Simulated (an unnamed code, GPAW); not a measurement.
**Work function of a 7-layer slab of W(110) at several levels**

Wanted: work functions and dipole of a 7-layer slab of W(110), with the cost of each level.

Program: GPAW 26.7.0 and the unnamed code. Level of theory: unnamed-code plane waves; slab in vacuum with a dipole correction, relaxation, in the first sound run; inputs show where later runs differ. Results are calculated unless marked as measured.

### Step 1. The starting structure

The cell holds 7 atoms: 7 W. Its edges and angles: a = 2.737 Å, b = 2.737 Å, c = 31.407 Å, α = 90.0°, β = 90.0°, γ = 70.5°. Vacuum lies along c.

### Step 2. Relaxing the atoms

The atoms are relaxed first, since the surface dipole, and with it the work function, follows the positions of the outer layers. The lowest 3 atoms are held at bulk positions and keep their forces.

input.yaml

```yaml
crystal:
  lattice:
    - [2.2344574285, -1.58, 0.0]
    - [2.2344574285, 1.58, 0.0]
    - [0.0, 0.0, 31.4067445713]
  atoms:
    - { symbol: W, position: [0.0, 0.0, 0.2865626515] }
    - { symbol: W, position: [0.5, 0.5, 0.3577084343] }
    - { symbol: W, position: [0.0, 0.0, 0.4288542172] }
    - { symbol: W, position: [0.5, 0.5, 0.5] }
    - { symbol: W, position: [0.0, 0.0, 0.5711457828] }
    - { symbol: W, position: [0.5, 0.5, 0.6422915657] }
    - { symbol: W, position: [0.0, 0.0, 0.7134373485] }
kpoints:
  mp_grid: { grid: [12, 12, 1] }
hamiltonian:
  xc: pbe
scf:
  occupations: { method: fermi_dirac, width: 0.1 }
efield:
  axis: 3
  dipole_correction: true
  ramp_width: 0.05
relax:
  f_tol: 0.02
  max_steps: 60
  constraints: [{ sites: [0, 1, 2] }]
output:
  write_potential: true
  write_density: true
  volumetric_format: npy
```

Command:

```
$ dft run input.yaml --threads 4 --pin off --max-ram 8192MiB --backend cpu --events-out ev --progress --plain --runs-dir out
```

Numbers of over 12 decimals in the logs are rounded to 6 here.

The log of the run:

```text
Engine: dft, aarch64-unknown-linux-gnu
Pseudopotentials: kind: paw
Pseudopotential: W, paw, valence charge 14, recommended cutoff 420 eV (normal), W.paw
Functional definition: PBE
  parameter kappa = 0.804
  parameter beta = 0.066725
  exchange = pbe_x(kappa = kappa, mu = beta*pi^2/3)
  correlation = pbe_c(beta = beta)
Crystal: 7 atoms, lattice volume = 221.759 Å³
Basis set: ecut = 420 eV, 4419 PW (Γ), exchange–correlation on 40×40×432 points (8 copies of the dense FFT grid, shifted against one another)
Bands: 59, of which v1, the nominal top of the filled ones, is band 49 counted from 1 (48 counted from 0)
Symmetry: 4 space group operations
k-points: 43 of 144
Non-local potential: W, projectors of the file, l = 0: 3, l = 1: 2, l = 2: 2, l = 3: 1
PAW form: soft (Blöchl's): semilocal exchange-correlation on the pseudo side does not see the compensation charge
PAW one-centre angular grid: W, 590 points (default); XC on 64 Gauss nodes
Initial density: superposition of atomic densities (neutral atoms: chi_scale 0, normalization atom), corrected by the library's trained network
Initial wavefunctions: pseudopotential atomic-orbital guess
Functional: x = pbe(κ = 0.804, μ = 0.219515), c = pbe(β = 0.066725)
SCF iter   1: F=—  HF=-72690.981782 eV  |F-HF|=—  |Δ(HF+E_count)|=         —  Δρ=6.50e-3  dr2=6.99e-1  ethr=1.77e-3  p=0.000 e·Å  D=1.96e-13 V/Å  ΔV_dip=-0.00 eV  dr2_dipole=2.87e-9  V_vac-E_F(+/−)=4.96/4.96 eV  ⟨swp⟩=7.2  Hψ=24945  notcnv=0  defer=61
efield: sawtooth ramp at fractional position 0.9750 (placed from the atoms, in the widest stretch of the axis that holds none; the zero of the levels goes with the place), width 0.0500; the density the first Hamiltonian is built on has a dipole p = 0.000 e·Å; the dipole correction subtracts the counter field D = 1.96e-13 V/Å, which shifts the + side's vacuum level by -0.00 eV against the − side's; the planar-averaged density in the ramp window peaks in size at 1.4e-5 e/Å³
automatic band count: the SCF goes on with 69 bands, as 59 were too few: the levels above may hold too much charge
preconditioner: auto → LDOS  [metal: Δε(μ)=0.007 eV  Ē_g=6.231 eV  σ=0.100 eV  W_gap=0.02  n_scr=22 (ndim 8)  ℏωp=16.2 eV  f_vac=0.450  D(μ)=3.73/eV (n_scr^D=16)  β→1.0]
SCF iter   2: F=—  HF=-72690.966075 eV  |F-HF|=—  |Δ(HF+E_count)|=   1.57e-2  Δρ=4.70e-3  dr2=3.71e-1  ethr=7.13e-4  p=0.000 e·Å  D=5.81e-6 V/Å  ΔV_dip=-0.00 eV  dr2_dipole=3.93e-8  V_vac-E_F(+/−)=4.86/4.86 eV  ⟨swp⟩=2.0  Hψ=4248  notcnv=0  defer=129
SCF iter   3: F=—  HF=-72690.939526 eV  |F-HF|=—  |Δ(HF+E_count)|=   2.65e-2  Δρ=4.84e-4  dr2=2.37e-3  ethr=3.79e-4  p=0.000 e·Å  D=2.43e-6 V/Å  ΔV_dip=-0.00 eV  dr2_dipole=1.33e-9  V_vac-E_F(+/−)=4.88/4.88 eV  ⟨swp⟩=2.0  Hψ=3817  notcnv=0  defer=129
SCF iter   4: F=—  HF=-72690.938640 eV  |F-HF|=—  |Δ(HF+E_count)|=   8.86e-4  Δρ=1.74e-4  dr2=1.76e-4  ethr=2.42e-6  p=-0.000 e·Å  D=-8.00e-9 V/Å  ΔV_dip=0.00 eV  dr2_dipole=3.01e-10  V_vac-E_F(+/−)=4.89/4.89 eV  ⟨swp⟩=3.0  Hψ=4695  notcnv=0  defer=96
iter 5 did not close the SCF: its close was put off for the readings that it lacked (scf_convergence_deferred on its scf_iter line)
SCF iter   5: F=-72690.938642 eV  HF=-72690.938633 eV  |F-HF|=9.18e-6  |Δ(HF+E_count)|=   6.70e-6  Δρ=6.11e-5  dr2=8.16e-6  ethr=1.79e-7  p=-0.000 e·Å  D=-1.86e-8 V/Å  ΔV_dip=0.00 eV  dr2_dipole=1.09e-10  V_vac-E_F(+/−)=4.88/4.88 eV  ⟨swp⟩=2.6  Hψ=4313  notcnv=0  defer=94
SCF iter   6: F=-72690.938645 eV  HF=-72690.938645 eV  |F-HF|=1.05e-7  |Δ(HF+E_count)|=   1.19e-5  Δρ=1.68e-5  dr2=1.15e-6  ethr=8.33e-9  p=0.000 e·Å  D=4.05e-7 V/Å  ΔV_dip=-0.00 eV  dr2_dipole=1.78e-11  V_vac-E_F(+/−)=4.89/4.89 eV  ⟨swp⟩=12.0  Hψ=25993  notcnv=0
SCF 1 converged in 6 iterations: F = -72690.938645 eV  dr2 = 1.15e-6
  greatest PAW one-centre occupation: 1.000 electrons in one spin orbital (limit 2), on the W atom at site 0 (counted from 0), in its partial waves of l = 0
relax step   1: F+E_penalty+E_count = -72690.93864499 eV  Δ(F+E_penalty+E_count) = +0.000e0 eV  max|allowed force component| = 6.519e-1 eV/Å  Δτ_max = 0.0000 Å  (6 SCF iters, dr2 threshold 1.00e-5 eV, accepted)
Bands: 69, of which v1, the nominal top of the filled ones, is band 49 counted from 1 (48 counted from 0)
Initial density: handed on by an earlier stage of this run
Initial wavefunctions: those handed on with the density
iter 1 solved again at ethr=2.32e-3 eV; its pass at ethr=3.10e-3 eV (dr2=2.28e0 eV) is discarded
SCF iter   1: F=—  HF=-72690.967889 eV  |F-HF|=—  |Δ(HF+E_count)|=         —  Δρ=1.18e-2  dr2=2.31e0  ethr=2.32e-3  p=0.000 e·Å  D=5.08e-7 V/Å  ΔV_dip=-0.00 eV  dr2_dipole=7.85e-1  V_vac-E_F(+/−)=4.91/4.91 eV  ⟨swp⟩=1.0  Hψ=11372  notcnv=0  defer=109
efield: sawtooth ramp at fractional position 0.9750 (handed on by an earlier solve), width 0.0500; the density the first Hamiltonian is built on has a dipole p = 0.000 e·Å; the dipole correction subtracts the counter field D = 5.08e-7 V/Å, which shifts the + side's vacuum level by -0.00 eV against the − side's; the planar-averaged density in the ramp window peaks in size at 3.6e-6 e/Å³
preconditioner: auto → LDOS  [metal: Δε(μ)=0.044 eV  Ē_g=6.214 eV  σ=0.100 eV  W_gap=0.11  n_scr=22 (ndim 8)  ℏωp=16.2 eV  f_vac=0.449  D(μ)=3.92/eV (n_scr^D=16)  β→1.0]
SCF iter   2: F=—  HF=-72690.925791 eV  |F-HF|=—  |Δ(HF+E_count)|=   4.21e-2  Δρ=4.06e-3  dr2=1.63e-1  ethr=2.32e-3  p=0.006 e·Å  D=4.67e-3 V/Å  ΔV_dip=-0.15 eV  dr2_dipole=1.52e-3  V_vac-E_F(+/−)=4.75/4.89 eV  ⟨swp⟩=2.0  Hψ=3715  notcnv=0  defer=109
SCF iter   3: F=—  HF=-72690.909874 eV  |F-HF|=—  |Δ(HF+E_count)|=   1.59e-2  Δρ=2.07e-3  dr2=3.98e-2  ethr=1.66e-4  p=0.004 e·Å  D=2.90e-3 V/Å  ΔV_dip=-0.09 eV  dr2_dipole=3.77e-4  V_vac-E_F(+/−)=4.80/4.90 eV  ⟨swp⟩=3.2  Hψ=5796  notcnv=0  defer=115
SCF iter   4: F=—  HF=-72690.902324 eV  |F-HF|=—  |Δ(HF+E_count)|=   7.55e-3  Δρ=3.53e-4  dr2=1.66e-3  ethr=4.06e-5  p=0.006 e·Å  D=4.54e-3 V/Å  ΔV_dip=-0.14 eV  dr2_dipole=2.33e-4  V_vac-E_F(+/−)=4.75/4.89 eV  ⟨swp⟩=2.1  Hψ=3888  notcnv=0  defer=117
SCF iter   5: F=—  HF=-72690.902443 eV  |F-HF|=—  |Δ(HF+E_count)|=   1.19e-4  Δρ=1.25e-4  dr2=1.45e-4  ethr=1.69e-6  p=0.007 e·Å  D=5.32e-3 V/Å  ΔV_dip=-0.17 eV  dr2_dipole=4.90e-7  V_vac-E_F(+/−)=4.73/4.89 eV  ⟨swp⟩=2.3  Hψ=4168  notcnv=0  defer=131
SCF iter   6: F=-72690.902417 eV  HF=-72690.902430 eV  |F-HF|=1.31e-5  |Δ(HF+E_count)|=   1.28e-5  Δρ=4.41e-5  dr2=1.86e-5  ethr=2.71e-8  p=0.007 e·Å  D=5.81e-3 V/Å  ΔV_dip=-0.18 eV  dr2_dipole=2.66e-6  V_vac-E_F(+/−)=4.71/4.89 eV  ⟨swp⟩=13.5  Hψ=27919  notcnv=0
[...]
preconditioner: auto → LDOS  [metal: Δε(μ)=0.005 eV  Ē_g=6.210 eV  σ=0.100 eV  W_gap=0.01  n_scr=22 (ndim 8)  ℏωp=16.2 eV  f_vac=0.449  D(μ)=3.73/eV (n_scr^D=16)  β→1.0]
SCF iter   2: F=—  HF=-72690.969536 eV  |F-HF|=—  |Δ(HF+E_count)|=   1.07e-2  Δρ=2.56e-3  dr2=8.97e-2  ethr=6.29e-4  p=0.003 e·Å  D=2.53e-3 V/Å  ΔV_dip=-0.08 eV  dr2_dipole=4.88e-3  V_vac-E_F(+/−)=4.81/4.89 eV  ⟨swp⟩=2.1  Hψ=4042  notcnv=0  defer=132
SCF iter   3: F=—  HF=-72690.962331 eV  |F-HF|=—  |Δ(HF+E_count)|=   7.21e-3  Δρ=1.19e-3  dr2=1.47e-2  ethr=9.15e-5  p=0.005 e·Å  D=3.88e-3 V/Å  ΔV_dip=-0.12 eV  dr2_dipole=1.56e-4  V_vac-E_F(+/−)=4.77/4.89 eV  ⟨swp⟩=2.3  Hψ=4514  notcnv=0  defer=132
SCF iter   4: F=—  HF=-72690.959604 eV  |F-HF|=—  |Δ(HF+E_count)|=   2.73e-3  Δρ=1.81e-4  dr2=2.21e-4  ethr=1.50e-5  p=0.004 e·Å  D=3.06e-3 V/Å  ΔV_dip=-0.10 eV  dr2_dipole=2.14e-7  V_vac-E_F(+/−)=4.79/4.89 eV  ⟨swp⟩=3.0  Hψ=4393  notcnv=0  defer=132
SCF iter   5: F=—  HF=-72690.959559 eV  |F-HF|=—  |Δ(HF+E_count)|=   4.55e-5  Δρ=7.26e-5  dr2=3.26e-5  ethr=2.25e-7  p=0.003 e·Å  D=2.75e-3 V/Å  ΔV_dip=-0.09 eV  dr2_dipole=6.53e-6  V_vac-E_F(+/−)=4.80/4.89 eV  ⟨swp⟩=2.9  Hψ=4926  notcnv=0  defer=132
SCF iter   6: F=—  HF=-72690.959857 eV  |F-HF|=—  |Δ(HF+E_count)|=   2.98e-4  Δρ=2.59e-5  dr2=6.58e-6  ethr=3.33e-8  p=0.003 e·Å  D=2.52e-3 V/Å  ΔV_dip=-0.08 eV  dr2_dipole=2.06e-7  V_vac-E_F(+/−)=4.81/4.89 eV  ⟨swp⟩=2.1  Hψ=3883  notcnv=0  defer=134
SCF iter   7: F=—  HF=-72690.959857 eV  |F-HF|=—  |Δ(HF+E_count)|=   8.95e-8  Δρ=8.41e-6  dr2=6.59e-7  ethr=6.72e-9  p=0.003 e·Å  D=2.36e-3 V/Å  ΔV_dip=-0.07 eV  dr2_dipole=1.84e-8  V_vac-E_F(+/−)=4.81/4.89 eV  ⟨swp⟩=2.2  Hψ=3886  notcnv=0  defer=134
SCF iter   8: F=—  HF=-72690.959857 eV  |F-HF|=—  |Δ(HF+E_count)|=   1.30e-8  Δρ=4.67e-6  dr2=1.05e-7  ethr=1.02e-10  p=0.003 e·Å  D=2.31e-3 V/Å  ΔV_dip=-0.07 eV  dr2_dipole=7.68e-9  V_vac-E_F(+/−)=4.82/4.89 eV  ⟨swp⟩=12.8  Hψ=21917  notcnv=0
SCF iter   9: F=-72690.959857 eV  HF=-72690.959857 eV  |F-HF|=6.36e-9  |Δ(HF+E_count)|=   3.82e-8  Δρ=1.34e-6  dr2=7.09e-9  ethr=1.02e-10  p=0.003 e·Å  D=2.29e-3 V/Å  ΔV_dip=-0.07 eV  dr2_dipole=2.28e-10  V_vac-E_F(+/−)=4.82/4.89 eV  ⟨swp⟩=11.6  Hψ=19507  notcnv=0
SCF 3 converged in 9 iterations: F = -72690.959857 eV  dr2 = 7.09e-9
relax step   3: F+E_penalty+E_count = -72690.95985687 eV  Δ(F+E_penalty+E_count) = -2.121e-2 eV  max|allowed force component| = 8.443e-2 eV/Å  Δτ_max = 0.0919 Å  (9 SCF iters, accepted)
[...]
relax step   4: F+E_penalty+E_count = -72690.96024169 eV  Δ(F+E_penalty+E_count) = -3.848e-4 eV  max|allowed force component| = 6.503e-3 eV/Å  Δτ_max = 0.0116 Å  (5 SCF iters, dr2 threshold 4.45e-7 eV, accepted)
iter 1 solved again at ethr=2.53e-10 eV; its pass at ethr=3.10e-3 eV (dr2=2.48e-7 eV) is discarded
SCF iter   1: F=—  HF=-72690.960249 eV  |F-HF|=—  |Δ(HF+E_count)|=         —  Δρ=9.38e-6  dr2=2.49e-7  ethr=2.53e-10  p=0.002 e·Å  D=1.88e-3 V/Å  ΔV_dip=-0.06 eV  dr2_dipole=1.69e-9  V_vac-E_F(+/−)=4.83/4.89 eV  ⟨swp⟩=1.2  Hψ=7232  notcnv=0  defer=133
efield: sawtooth ramp at fractional position 0.9750 (handed on by an earlier solve), width 0.0500; the density the first Hamiltonian is built on has a dipole p = 0.002 e·Å; the dipole correction subtracts the counter field D = 1.88e-3 V/Å, which shifts the + side's vacuum level by -0.06 eV against the − side's; the planar-averaged density in the ramp window peaks in size at 2.0e-6 e/Å³
SCF iter   2: F=—  HF=-72690.960242 eV  |F-HF|=—  |Δ(HF+E_count)|=   6.98e-6  Δρ=4.54e-6  dr2=2.27e-7  ethr=2.53e-10  p=0.002 e·Å  D=1.89e-3 V/Å  ΔV_dip=-0.06 eV  dr2_dipole=7.08e-9  V_vac-E_F(+/−)=4.83/4.89 eV  ⟨swp⟩=2.3  Hψ=4687  notcnv=0  defer=133
SCF iter   3: F=-72690.960242 eV  HF=-72690.960242 eV  |F-HF|=1.03e-8  |Δ(HF+E_count)|=   5.81e-9  Δρ=2.33e-6  dr2=3.67e-8  ethr=1.02e-10  p=0.002 e·Å  D=1.89e-3 V/Å  ΔV_dip=-0.06 eV  dr2_dipole=6.81e-11  V_vac-E_F(+/−)=4.83/4.89 eV  ⟨swp⟩=10.7  Hψ=22247  notcnv=0
SCF 5 converged in 3 iterations: F = -72690.960242 eV  dr2 = 3.67e-8
relax step   5: F+E_penalty+E_count = -72690.96024178 eV  Δ(F+E_penalty+E_count) = -9.475e-8 eV  max|allowed force component| = 6.458e-3 eV/Å  Δτ_max = 0.0000 Å  (3 SCF iters, accepted)
NSCF: frozen V_eff on 43 k-points
the band table was solved once a step of the walk had ended and its energy, with any forces and stress, was formed, with the checks that follow a solve (15725 applications of the Hamiltonian). They found nothing against the state; the energy, forces and stress were not computed again (output.eigenvalues in the input reference)
WARN: The output density's exchange-correlation potential varies sharply where the density is thin. Do not read a vacuum level from v_tot or v_xc, or from such a field of the output density. On a cell that repeats whose density bears no net charge and no dipole along the vacuum's axis use v_es (v_loc + v_h of the components); under efield.dipole_correction with no amplitude use v_es + v_field, which holds any externa [...]
SCF converged after 3 iterations
Free energy (F): -72690.960242 eV
Harris-Foulkes:  -72690.960242 eV  (|F-HF|=1.03e-8)
Internal energy: -72690.831581 eV  (E = F + TS)
E sigma→0 (E₀):  -72690.895911 eV
Entropy (-TS):   -0.128661 eV (-18.380 meV/atom)
Fermi energy:    8.950034 eV
Dipole field:    D = 0.001899 V/Å  (p = 0.002327 e·Å, saw-weighted, corrected)
Work function:   Φ+ = 4.8285 eV   Φ− = 4.8882 eV
Levels:          The Fermi level and band energies are counted from a zero that moves with the ramp; work functions are not
--- Per-component energies (eV) ---
  E_band       = -1897.907532
  E_kinetic    = 3143.263914
  E_local      = -166439.811075  (includes V_loc(G=0)·N_el)
  E_nonlocal   = 5.667307
  E_hartree    = 81966.894812
  E_xc         = -1864.606865
  E_vxc        = -1666.281119  (∫ρ·V_xc dr)
  E_paw        = -59937.319446  (= ΣΔE_a)
  E_vpaw       = -874.528605  (= ΣTr[D̂ρ^β])
  E_aug_tail   = -0.000407  (compensation charges beyond the density's cutoff)
  E_efield     = 0.000002  (sawtooth field / dipole correction)
  E_vefield    = -0.006249  (∫n·V_field dr)
  E_ewald      = 70435.080178
  E_smearing   = -0.128661  (= −TS)
  E_closure    = 0.000000  (closes the sum)
  Σ components = -72690.960242   (vs F -72690.960242, Δ=0.00e0)
--- Forces (eV/Å), atoms counted from 1 ---
  atom   1  W      0.00000000    -0.00000000     0.35491053
  atom   2  W     -0.00000000     0.00000000    -0.63707608
  atom   3  W     -0.00000000     0.00000000     0.28129884
  atom   4  W     -0.00000000     0.00000000     0.00318251
  atom   5  W      0.00000000    -0.00000000     0.00453060
  atom   6  W      0.00000000    -0.00000000    -0.00645769
  atom   7  W      0.00000000    -0.00000000    -0.00046673
  max |Σ_I F_I| component: 7.80e-5 eV/Å
--- Band table (eV; the first three rows and the last of 43) ---
  k-point 0: bands = [... 45 lower, 7.6714, 7.7231, 8.0248, 8.0941, 8.5291, 9.0654, 9.4925, 9.5290, ... 16 higher]
  k-point 1: bands = [... 45 lower, 7.5722, 7.7869, 7.9033, 8.1843, 8.6475, 8.8425, 9.0642, 9.7503, ... 16 higher]
  k-point 2: bands = [... 45 lower, 7.2653, 7.4367, 7.9499, 8.1080, 8.6546, 8.7996, 9.3687, 10.2771, ... 16 higher]
  k-point 42: bands = [... 45 lower, 9.2736, 9.3208, 10.1148, 10.1190, 10.1621, 10.2925, 10.6499, 10.7650, ... 16 higher]
--- Relaxed structure (5 steps of the walk, 4 accepted, 0 SCFs on fresh bases) ---
  F+E_penalty+E_count = -72690.96024178 eV   max|allowed force component| = 6.458e-3 eV/Å
  atoms:
    - { symbol: W, position: [0.0, 0.0, 0.2865626515] }
    - { symbol: W, position: [0.5, 0.5, 0.3577084343] }
    - { symbol: W, position: [0.0, 0.0, 0.4288542172] }
    - { symbol: W, position: [0.5, 0.5, 0.500958] }
    - { symbol: W, position: [0, 0, 0.573053] }
    - { symbol: W, position: [0.5, 0.5, 0.645299] }
    - { symbol: W, position: [0, 0, 0.715054] }
```

It took 80 s on 4 threads of Arm Neoverse V1, shared host; peak memory 0.89 GiB; 5.3 min of CPU time.

The steps of the relaxation:

| step | energy less that of the first step (eV) | largest force component (eV/Å) |
| --- | --- | --- |
| 1 | 0.0000 | 0.6519 |
| 2 | 0.0362 | 1.2521 |
| 3 | -0.0212 | 0.0844 |
| 4 | -0.0216 | 0.0065 |
| 5 | -0.0216 | 0.0065 |

Relaxation step 2 was tried and not accepted.

The run keeps the 4 symmetry operations that it works with, so distortions that break them were not tested.

The atoms that moved most (Å):

| atom | dx | dy | dz | length |
| --- | --- | --- | --- | --- |
| W6 | 0.000 | 0.000 | 0.094 | 0.094 |
| W5 | 0.000 | 0.000 | 0.060 | 0.060 |
| W7 | 0.000 | 0.000 | 0.051 | 0.051 |
| W4 | 0.000 | 0.000 | 0.030 | 0.030 |

Numbers from this step:

* free energy: -72690.9602 eV
* smearing term TS: 0.1287 eV
* symmetry operations: 4
* upper work function: 4.829 eV
* lower work function: 4.888 eV
* dipole along the normal: 0.002327 e·Å
* dipole field: 0.001899 V/Å
* vacuum level above: 13.78 eV
* vacuum level below: 13.84 eV

The electrostatic potential energy of an electron (with the applied field's), less the Fermi level, planar mean oscillates, so the rows of the table below give means over windows of 2.18 Å about each position, cut where the curve ends. Its maxima inside the range that stand out by 2 % of the span (Å: eV): 10.2: -2.89, 12.4: -2.90, 14.5: -2.65, 16.9: -2.52, 19.2: -2.68, 21.4: -3.21. Its minima: 9.0: -21.9, 11.2: -22.3, 13.5: -22.2, 15.7: -22.2, 18.0: -22.2, 20.2: -22.3, 22.4: -21.8.

Electrostatic potential energy of an electron (with the applied field's), less the Fermi level, planar mean against z; means over each step:

| z (Å) | electrostatic potential energy of an electron (with the applied field's), less the Fermi level, planar mean (eV) |
| --- | --- |
| 1.09 | 4.88 |
| 3.27 | 4.89 |
| 5.45 | 4.85 |
| 7.63 | -1.34 |
| 9.81 | -12.4 |
| 11.99 | -12.6 |
| 14.17 | -12.3 |
| 16.35 | -12.4 |
| 18.53 | -12.5 |
| 20.71 | -13.0 |
| 22.89 | -11.1 |
| 25.07 | 4.47 |
| 27.25 | 4.83 |
| 29.43 | 4.83 |

The valence density, planar mean oscillates, so the rows of the table below give means over windows of 2.18 Å about each position, cut where the curve ends. Its maxima inside the range that stand out by 2 % of the span (Å: e/Å³): 9.0: 1.50, 11.2: 1.49, 13.5: 1.49, 15.7: 1.50, 18.0: 1.49, 20.2: 1.49, 22.4: 1.49. Its minima: 10.2: 0.355, 12.4: 0.349, 14.5: 0.340, 16.9: 0.337, 19.2: 0.338, 21.4: 0.370.

The valence density, planar mean by z; means over each step:

| z (Å) | valence density, planar mean (e/Å³) |
| --- | --- |
| 3.27 | 5.5e-6 |
| 5.45 | 0.00120 |
| 7.63 | 0.269 |
| 9.81 | 0.878 |
| 11.99 | 0.879 |
| 14.17 | 0.868 |
| 16.35 | 0.874 |
| 18.53 | 0.879 |
| 20.71 | 0.904 |
| 22.89 | 0.805 |
| 25.07 | 0.0114 |
| 27.25 | 5.6e-5 |

The relaxation lowered the energy of the cell by 0.0216 eV.

[end of part 1 of 3]

[Logs are printed without paths, hosts, clocks, repeated set-up lines and the standing remarks that a program may print on its own settings, such as how far it seeks lower states.]

[Hosts, paths, dates, database ids (printed as entryN), source tags and the programs' standing remarks are cut or masked in the printed files.]
